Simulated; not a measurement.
# A GaAs/AlAs heterostructure: alignment and tunnelling

Is the second crystal in GaAs/AlAs a barrier for electrons, for holes, or both? The lead is GaAs zinc blende(111) and the layer set into it AlAs zinc blende(111), on a common net of side 4.066 Å (+0.0 % and +0.4 % against typed lattice constants near PBE's). Layer spacings come from each crystal relaxed along the normal on that net, and the joins take bond lengths estimated from both crystals. The first steps treat the bulk crystals alone. A measured valence offset exists (0.57 eV, GaAs higher) and is compared at the end.

Main program and level: unnamed code; PBE DFT, plane waves, PAW files, in the first sound run; inputs show where later runs differ.

**1. The structure**

Symmetry: F-43m, No. 216, cubic system. The conventional cell has a = 5.750 Å, b = 5.750 Å, c = 5.750 Å, α = 90.00°, β = 90.00°, γ = 90.00°. Nearest to Ga lie 4 As at 2.49 Å. Nearest to As lie 4 Ga at 2.49 Å. Farther neighbours are not listed.

**2. Relaxing along the normal, strain 0, crystal GaAs zinc blende(111)**

The crystal is held to the common net and relaxed along the normal.

Input file input.yaml:

```yaml
crystal:
  lattice:
    - [4.066, 0.0, 0.0]
    - [-2.033, 3.5212592918, 0.0]
    - [0.0, 0.0, 9.9590589381]
  atoms:
    - { symbol: Ga, position: [0.0, 0.0, 0.0] }
    - { symbol: As, position: [0.0, 0.0, 0.25] }
    - { symbol: Ga, position: [0.3333333333, 0.6666666667, 0.3333333333] }
    - { symbol: As, position: [0.3333333333, 0.6666666667, 0.5833333333] }
    - { symbol: Ga, position: [0.6666666667, 0.3333333333, 0.6666666667] }
    - { symbol: As, position: [0.6666666667, 0.3333333333, 0.9166666667] }
kpoints:
  mp_grid: { grid: [6, 6, 4] }
scf:
  occupations: { method: fixed }
  max_iter: 120
hamiltonian:
  xc: pbe
output: {}
relax:
  f_tol: 0.01
  max_steps: 40
  cell: { fix: [a, b, angles] }
```

The run is started by

```sh
$ dft run input.yaml --threads 4 --pin off --max-ram 16384MiB --backend cpu --events-out ev --progress --plain --runs-dir out
```

Numbers of over 12 decimals in the logs are rounded to 6 here.

What it wrote:

```text
Engine: dft, aarch64-unknown-linux-gnu
Pseudopotentials: kind: paw
Pseudopotential: Ga, paw, valence charge 13, recommended cutoff 420 eV (normal), Ga.paw
Pseudopotential: As, paw, valence charge 15, recommended cutoff 420 eV (normal), As.paw
Functional definition: PBE
  parameter kappa = 0.804
  parameter beta = 0.066725
  exchange = pbe_x(kappa = kappa, mu = beta*pi^2/3)
  correlation = pbe_c(beta = beta)
Crystal: 6 atoms, lattice volume = 142.588 Å³
Basis set: ecut = 420 eV, 2793 PW (Γ), exchange–correlation on 60×60×144 points (8 copies of the dense FFT grid, shifted against one another)
Bands: 51, of which v1, the nominal top of the filled ones, is band 42 counted from 1 (41 counted from 0)
Symmetry: 18 space group operations
Space group: R3m (ITA 160), of the structure as read, at distance tolerance 5.2e-5 Å
k-points: 24 of 144 (time reversal used)
Non-local potential: Ga, projectors of the file, l = 0: 2, l = 1: 2, l = 2: 3, l = 3: 1
Non-local potential: As, projectors of the file, l = 0: 2, l = 1: 2, l = 2: 3, l = 3: 1
PAW form: soft (Blöchl's): semilocal exchange-correlation on the pseudo side does not see the compensation charge
PAW one-centre angular grid: Ga, 590 points (default); XC on 64 Gauss nodes
PAW one-centre angular grid: As, 590 points (default); XC on 64 Gauss nodes
Initial density: superposition of atomic densities (neutral atoms: chi_scale 0, normalization atom), corrected by the library's trained network
Initial wavefunctions: pseudopotential atomic-orbital guess
Functional: x = pbe(κ = 0.804, μ = 0.219515), c = pbe(β = 0.066725)
SCF iter   1: F=—  HF=-25919.549155 eV  |F-HF|=—  |Δ(HF+E_count)|=         —  Δρ=1.73e-3  dr2=7.34e-3  ethr=1.77e-3  ⟨swp⟩=4.9  Hψ=3727  notcnv=0  defer=151
preconditioner: auto → Resta (q_TF=auto, 2.498 Å⁻¹)  ε∞=3.5  [insulator: Δε(μ)=0.133 eV  Ē_g=14.474 eV  n_scr=36 (ndim 8)  ℏωp=22.9 eV  f_vac=0.104  ε∞_Penn≈3.5]
SCF iter   2: F=—  HF=-25919.545122 eV  |F-HF|=—  |Δ(HF+E_count)|=   4.03e-3  Δρ=9.69e-4  dr2=1.99e-3  ethr=8.74e-6  ⟨swp⟩=2.0  Hψ=2119  notcnv=0  defer=161
SCF iter   3: F=—  HF=-25919.544910 eV  |F-HF|=—  |Δ(HF+E_count)|=   2.11e-4  Δρ=4.64e-4  dr2=4.80e-4  ethr=2.37e-6  ⟨swp⟩=2.0  Hψ=1843  notcnv=0  defer=137
automatic band count: iteration 3 solves 50 bands in place of 51: the levels show a gap, and the empty bands left out lie too high to hold charge; the band table lists the bands solved (type scf.n_extra_bands for more)
SCF iter   4: F=—  HF=-25919.544909 eV  |F-HF|=—  |Δ(HF+E_count)|=   1.18e-6  Δρ=1.87e-4  dr2=7.03e-5  ethr=5.71e-7  ⟨swp⟩=2.0  Hψ=1816  notcnv=0  defer=132
SCF iter   5: F=—  HF=-25919.544963 eV  |F-HF|=—  |Δ(HF+E_count)|=   5.35e-5  Δρ=5.70e-5  dr2=5.22e-6  ethr=8.37e-8  ⟨swp⟩=2.0  Hψ=1788  notcnv=0  defer=60
SCF iter   6: F=—  HF=-25919.544969 eV  |F-HF|=—  |Δ(HF+E_count)|=   5.74e-6  Δρ=1.42e-5  dr2=2.19e-7  ethr=6.22e-9  ⟨swp⟩=2.8  Hψ=2100  notcnv=0  defer=63
SCF iter   7: F=-25919.544969 eV  HF=-25919.544969 eV  |F-HF|=2.40e-8  |Δ(HF+E_count)|=   3.02e-7  Δρ=4.74e-6  dr2=2.81e-8  ethr=1.19e-10  ⟨swp⟩=4.0  Hψ=4320  notcnv=0
SCF 1 converged in 7 iterations: F = -25919.544969 eV  dr2 = 2.81e-8
  greatest PAW one-centre occupation: 0.999 electrons in one spin orbital (limit 2), on the As atom at site 5 (counted from 0), in its partial waves of l = 2
relax step   1: F+E_penalty+E_count = -25919.54496884 eV  Δ(F+E_penalty+E_count) = +0.000e0 eV  max|allowed force component| = 6.231e-3 eV/Å  Δτ_max = 0.0000 Å  P = -0.166 GPa  Ω = 142.588 Å³  fix = [a, b, alpha, beta, gamma]  reactions: a -0.115, b -0.115 GPa  (7 SCF iters, dr2 threshold 1.00e-7 eV, accepted)
Crystal: 6 atoms, lattice volume = 142.224 Å³
Initial density: handed on by an earlier stage of this run
Initial wavefunctions: those handed on with the density
iter 1 solved again at ethr=5.37e-8 eV; its pass at ethr=3.10e-3 eV (dr2=4.51e-5 eV) is discarded
SCF iter   1: F=—  HF=-25919.545331 eV  |F-HF|=—  |Δ(HF+E_count)|=         —  Δρ=2.45e-4  dr2=5.54e-5  ethr=5.37e-8  ⟨swp⟩=2.2  Hψ=4483  notcnv=0  defer=88
automatic band count: iteration 1 solves 48 bands in place of 51: the levels show a gap, and the empty bands left out lie too high to hold charge; the band table lists the bands solved (type scf.n_extra_bands for more)
preconditioner: auto → Resta (q_TF=auto, 2.499 Å⁻¹)  ε∞=3.8  [insulator: Δε(μ)=0.146 eV  Ē_g=13.647 eV  n_scr=36 (ndim 8)  ℏωp=22.9 eV  f_vac=0.093  ε∞_Penn≈3.8]
SCF iter   2: F=—  HF=-25919.545322 eV  |F-HF|=—  |Δ(HF+E_count)|=   9.29e-6  Δρ=1.33e-4  dr2=1.93e-5  ethr=5.37e-8  ⟨swp⟩=1.3  Hψ=1131  notcnv=0  defer=88
SCF iter   3: F=—  HF=-25919.545318 eV  |F-HF|=—  |Δ(HF+E_count)|=   3.44e-6  Δρ=1.66e-5  dr2=6.18e-7  ethr=2.30e-8  ⟨swp⟩=2.0  Hψ=1402  notcnv=0  defer=88
SCF iter   4: F=-25919.545318 eV  HF=-25919.545318 eV  |F-HF|=7.40e-8  |Δ(HF+E_count)|=   3.66e-8  Δρ=9.99e-6  dr2=1.45e-7  ethr=2.17e-10  ⟨swp⟩=4.0  Hψ=4271  notcnv=0
SCF 2 converged in 4 iterations: F = -25919.545318 eV  dr2 = 1.45e-7
relax step   2: F+E_penalty+E_count = -25919.54531822 eV  Δ(F+E_penalty+E_count) = -3.494e-4 eV  max|allowed force component| = 8.083e-3 eV/Å  Δτ_max = 0.0019 Å  P = -0.010 GPa  Ω = 142.224 Å³  energy of the carried Pulay correction = +7.311e-5 eV  fix = [a, b, alpha, beta, gamma]  reactions: a -0.024, b -0.024 GPa  (4 SCF iters, dr2 threshold 1.82e-7 eV, accepted)
Initial wavefunctions: pseudopotential atomic-orbital guess (no wavefunctions were taken with the density)
iter 1 solved again at ethr=1.99e-7 eV; its pass at ethr=3.10e-3 eV (dr2=1.68e-4 eV) is discarded
SCF iter   1: F=—  HF=-25919.545238 eV  |F-HF|=—  |Δ(HF+E_count)|=         —  Δρ=1.18e-5  dr2=1.65e-7  ethr=1.99e-7  ⟨swp⟩=2.0  Hψ=6193  notcnv=0  defer=163
preconditioner: auto → Resta (q_TF=auto, 2.499 Å⁻¹)  ε∞=3.5  [insulator: Δε(μ)=0.144 eV  Ē_g=14.475 eV  n_scr=36 (ndim 8)  ℏωp=22.9 eV  f_vac=0.094  ε∞_Penn≈3.5]
SCF iter   2: F=—  HF=-25919.545238 eV  |F-HF|=—  |Δ(HF+E_count)|=   3.12e-7  Δρ=6.15e-6  dr2=7.21e-8  ethr=1.96e-10  ⟨swp⟩=2.5  Hψ=2124  notcnv=0  defer=118
SCF iter   3: F=—  HF=-25919.545238 eV  |F-HF|=—  |Δ(HF+E_count)|=   7.76e-8  Δρ=3.98e-6  dr2=1.87e-8  ethr=8.58e-11  ⟨swp⟩=2.0  Hψ=1788  notcnv=0  defer=118
SCF iter   4: F=—  HF=-25919.545238 eV  |F-HF|=—  |Δ(HF+E_count)|=   8.43e-9  Δρ=8.80e-7  dr2=1.37e-9  ethr=2.22e-11  ⟨swp⟩=2.0  Hψ=1788  notcnv=0  defer=118
SCF iter   5: F=—  HF=-25919.545238 eV  |F-HF|=—  |Δ(HF+E_count)|=   2.55e-9  Δρ=3.44e-7  dr2=1.08e-10  ethr=1.63e-12  ⟨swp⟩=2.0  Hψ=2148  notcnv=0  defer=118
SCF iter   6: F=-25919.545238 eV  HF=-25919.545238 eV  |F-HF|=7.28e-12  |Δ(HF+E_count)|=  2.73e-10  Δρ=1.03e-7  dr2=1.03e-11  ethr=1.00e-12  ⟨swp⟩=4.0  Hψ=4332  notcnv=0
SCF 3 converged in 6 iterations: F = -25919.545238 eV  dr2 = 1.03e-11
relax step   3: F+E_penalty+E_count = -25919.54523816 eV  Δ(F+E_penalty+E_count) = +8.007e-5 eV  max|allowed force component| = 8.067e-3 eV/Å  Δτ_max = 0.0000 Å  P = -0.010 GPa  Ω = 142.224 Å³  fix = [a, b, alpha, beta, gamma]  reactions: a -0.024, b -0.024 GPa  stress off target by 1.78e-2 GPa on what of the cell is left free  SCF on the basis re-selected at this cell (its energy is not comparable with the rows above)  (6 SCF iters)
basis re-selected at this cell: Δ(F+E_penalty+E_count) = +8.007e-5 eV, ΔP = -0.000 GPa vs the last step (what re-selecting the basis moved, of the pressure what is left beyond the Pulay correction that the steps carried, after the strain that the cell walked since its last selection, with what the two solves' SCF thresholds leave and, on support functions, any second-order correction that the steps lacked; it is no m [...]
SCF converged after 6 iterations
Free energy (F): -25919.545238 eV
Harris-Foulkes:  -25919.545238 eV  (|F-HF|=7.28e-12)
Internal energy: -25919.545238 eV  (E = F + TS)
E sigma→0 (E₀):  -25919.545238 eV
Fermi energy:    7.563297 eV
--- Per-component energies (eV) ---
  E_band       = -981.859360
  E_kinetic    = 654.649403
  E_local      = -11956.110027  (includes V_loc(G=0)·N_el)
  E_nonlocal   = -737.153138
  E_hartree    = 6003.298295
  E_xc         = -443.451988
  E_vxc        = -409.839303  (∫ρ·V_xc dr)
  E_paw        = -11473.499518  (= ΣΔE_a)
  E_vpaw       = -540.002335  (= ΣTr[D̂ρ^β])
  E_aug_tail   = -0.000325  (compensation charges beyond the density's cutoff)
  E_ewald      = -7967.277939
  E_smearing   = -0.000000  (= −TS)
  E_closure    = 0.000000  (closes the sum)
  Σ components = -25919.545238   (vs F -25919.545238, Δ=0.00e0)
--- Forces (eV/Å), atoms counted from 1 ---
  atom   1  Ga     0.00000000    -0.00000000     0.00806700
  atom   2  As    -0.00000000     0.00000000    -0.00806669
  atom   3  Ga    -0.00000000    -0.00000000     0.00806700
  atom   4  As    -0.00000000     0.00000000    -0.00806669
  atom   5  Ga    -0.00000000    -0.00000000     0.00806700
  atom   6  As     0.00000000     0.00000000    -0.00806669
  max |Σ_I F_I| component: 9.51e-7 eV/Å
--- Stress (GPa, compression-positive) ---
       -0.024325       0.000000       0.000000
        0.000000      -0.024325      -0.000000
        0.000000      -0.000000       0.017840
  P = ⅓ Tr σ = -0.0103 GPa (-0.103 kbar)
--- Relaxed structure (2 steps of the walk, 2 accepted, 1 SCFs on fresh bases) ---
  F+E_penalty+E_count = -25919.54523816 eV   max|allowed force component| = 8.067e-3 eV/Å   (the final SCF, on the basis selected at the relaxed cell)
  cell:  # Å, volume = 142.2238 Å³
    - [4.066000, 0, 0]
    - [-2.033000, 3.521259, 0]
    - [0, 0, 9.933608]
  atoms:
    - { symbol: Ga, position: [0, 0, -0.000192564] }
    - { symbol: As, position: [0, 0, 0.250193] }
    - { symbol: Ga, position: [0.333333, 0.666667, 0.333141] }
    - { symbol: As, position: [0.333333, 0.666667, 0.583526] }
    - { symbol: Ga, position: [0.666667, 0.333333, 0.666474] }
    - { symbol: As, position: [0.666667, 0.333333, 0.916859] }
```

Elapsed: 7.2 s, on 4 threads of Arm Neoverse V2, shared host; peak memory 0.52 GiB; 28 s of CPU time.

The steps of the relaxation:

| step | energy less that of the first step (eV) | largest force component (eV/Å) | pressure (GPa) | volume (Å³) |
| --- | --- | --- | --- | --- |
| 1 | 0.0000 | 0.0062 | -0.17 | 142.59 |
| 2 | -0.0003 | 0.0081 | -0.01 | 142.22 |
| 3* | -0.0003 | 0.0081 | -0.01 | 142.22 |

Relaxation steps marked * repeat the geometry before them on a plane-wave basis chosen anew for their cell, so energy and pressure can jump there.

Forces are held to the 18 operations that the run works with; a distortion that breaks them can't arise in this run.

| cell as run | before | after | change |
| --- | --- | --- | --- |
| a (Å) | 4.066 | 4.066 | +0.0 % |
| b (Å) | 4.066 | 4.066 | +0.0 % |
| c (Å) | 9.959 | 9.934 | -0.3 % |
| volume (Å³/atom) | 23.76 | 23.70 | -0.3 % |

The relaxed structure:

```xyz
6
Lattice="4.0660 0.0000 0.0000 -2.0330 3.5213 0.0000 0.0000 0.0000 9.9336" Properties=species:S:1:pos:R:3 pbc="T T T"
Ga    0.0000    0.0000   -0.0019
As    0.0000    0.0000    2.4853
Ga    0.0000    2.3475    3.3093
As    0.0000    2.3475    5.7965
Ga    2.0330    1.1738    6.6205
As    2.0330    1.1738    9.1077
```

This step gave:

* free energy: -25919.5452 eV
* Fermi energy: 7.563 eV
* pressure: -0.01027 GPa

**3. The bulk crystal and its band edges, strain 0, crystal GaAs zinc blende(111)**

The band edges of this cell are searched, off the mesh as well.

Input file input.yaml:

```yaml
crystal:
  lattice:
    - [4.066, 0.0, 0.0]
    - [-2.033, 3.5212592918, 0.0]
    - [0.0, 0.0, 9.9336076777]
  atoms:
    - { symbol: Ga, position: [0.0, 0.0, -0.0001925643] }
    - { symbol: As, position: [0.0, 0.0, 0.2501925643] }
    - { symbol: Ga, position: [0.3333333333, 0.6666666667, 0.333140769] }
    - { symbol: As, position: [0.3333333333, 0.6666666667, 0.5835258976] }
    - { symbol: Ga, position: [0.6666666667, 0.3333333333, 0.6664741024] }
    - { symbol: As, position: [0.6666666667, 0.3333333333, 0.916859231] }
kpoints:
  mp_grid: { grid: [8, 8, 4] }
  band_path: { path: [VBM, CBM], npoints: 24 }
scf:
  occupations: { method: fixed }
  max_iter: 120
hamiltonian:
  xc: pbe
output:
  eigenvalues: true
checkpoint:
  write: GaAs.run
  compress: false
  write_wavefunctions: false
```

What it wrote:

```text
[...]
Crystal: 6 atoms, lattice volume = 142.224 Å³
Basis set: ecut = 420 eV, 2793 PW (Γ)
Bands: 51, of which v1, the nominal top of the filled ones, is band 42 counted from 1 (41 counted from 0)
Symmetry: 18 space group operations
[...]
k-points: 35 of 256 (time reversal used)
[...]
SCF iter   1: F=—  HF=-25919.579046 eV  |F-HF|=—  |Δ(HF+E_count)|=         —  Δρ=1.85e-3  dr2=8.74e-3  ethr=1.77e-3  ⟨swp⟩=4.9  Hψ=5427  notcnv=0  defer=221
[...]
SCF iter   7: F=-25919.574539 eV  HF=-25919.574539 eV  |F-HF|=6.94e-8  |Δ(HF+E_count)|=   5.89e-7  Δρ=3.62e-6  dr2=1.46e-8  ethr=1.19e-10  ⟨swp⟩=9.0  Hψ=7216  notcnv=0
SCF 1 converged in 7 iterations: F = -25919.574539 eV  dr2 = 1.46e-8
[...]
NSCF: frozen V_eff on 34 k-points
[...]
SCF converged after 7 iterations
Free energy (F): -25919.574539 eV
[...]
Internal energy: -25919.574539 eV  (E = F + TS)
E sigma→0 (E₀):  -25919.574539 eV
Fermi energy:    7.560642 eV
[...]
--- Band table (eV; the first three rows and the last of 35) ---
  k-point 0: bands = [... 38 lower, 6.6664, 7.5356, 7.5356, 7.5606, 7.7052, 8.5994, 8.5994, 11.2623, ... 5 higher]
  k-point 1: bands = [... 38 lower, 6.9013, 6.9013, 7.4305, 7.4305, 8.4436, 8.6502, 8.8193, 11.4088, ... 5 higher]
  k-point 2: bands = [... 38 lower, 7.1813, 7.1813, 7.1813, 7.1813, 8.3891, 8.9665, 8.9665, 11.7793, ... 5 higher]
  k-point 34: bands = [... 38 lower, 4.5009, 5.0341, 5.0341, 5.7437, 10.4388, 11.0858, 11.0858, 11.7430, ... 5 higher]
```

Elapsed: 16 s, on 4 threads; peak memory 0.53 GiB; 63 s of CPU time.

Numbers from this step:

- free energy: -25919.5745 eV
- Fermi energy: 7.561 eV
- gap on the k-mesh: 0.1445 eV
- gap on path: 0.1445 eV, by band count; negative where bands overlap
- edge places on path: 0, 0.002323 1/A along the path

The electronic bands at the labelled points (eV, zero at the Fermi level (highest filled level under fixed occupations); v1 is the highest filled band, c1 the lowest empty one):

| point | v4 | v3 | v2 | v1 | c1 | c2 | c3 | c4 |
| --- | --- | --- | --- | --- | --- | --- | --- | --- |
| VBM | -0.89 | -0.03 | -0.03 | 0.00 | 0.15 | 1.04 | 1.04 | 3.70 |
| halfway | -0.89 | -0.03 | -0.03 | 0.00 | 0.14 | 1.04 | 1.04 | 3.70 |
| CBM | -0.89 | -0.03 | -0.03 | 0.00 | 0.14 | 1.04 | 1.04 | 3.70 |

The searched edges give 0.145 eV, as on the mesh.

(Part 1 of 4 ends here.)

[Logs are printed without paths, hosts, clocks, repeated set-up lines and the standing remarks that a program may print on its own settings, such as how far it seeks lower states.]

[Hosts, paths, dates, database ids (printed as entryN), source tags and the programs' standing remarks are cut or masked in the printed files.]
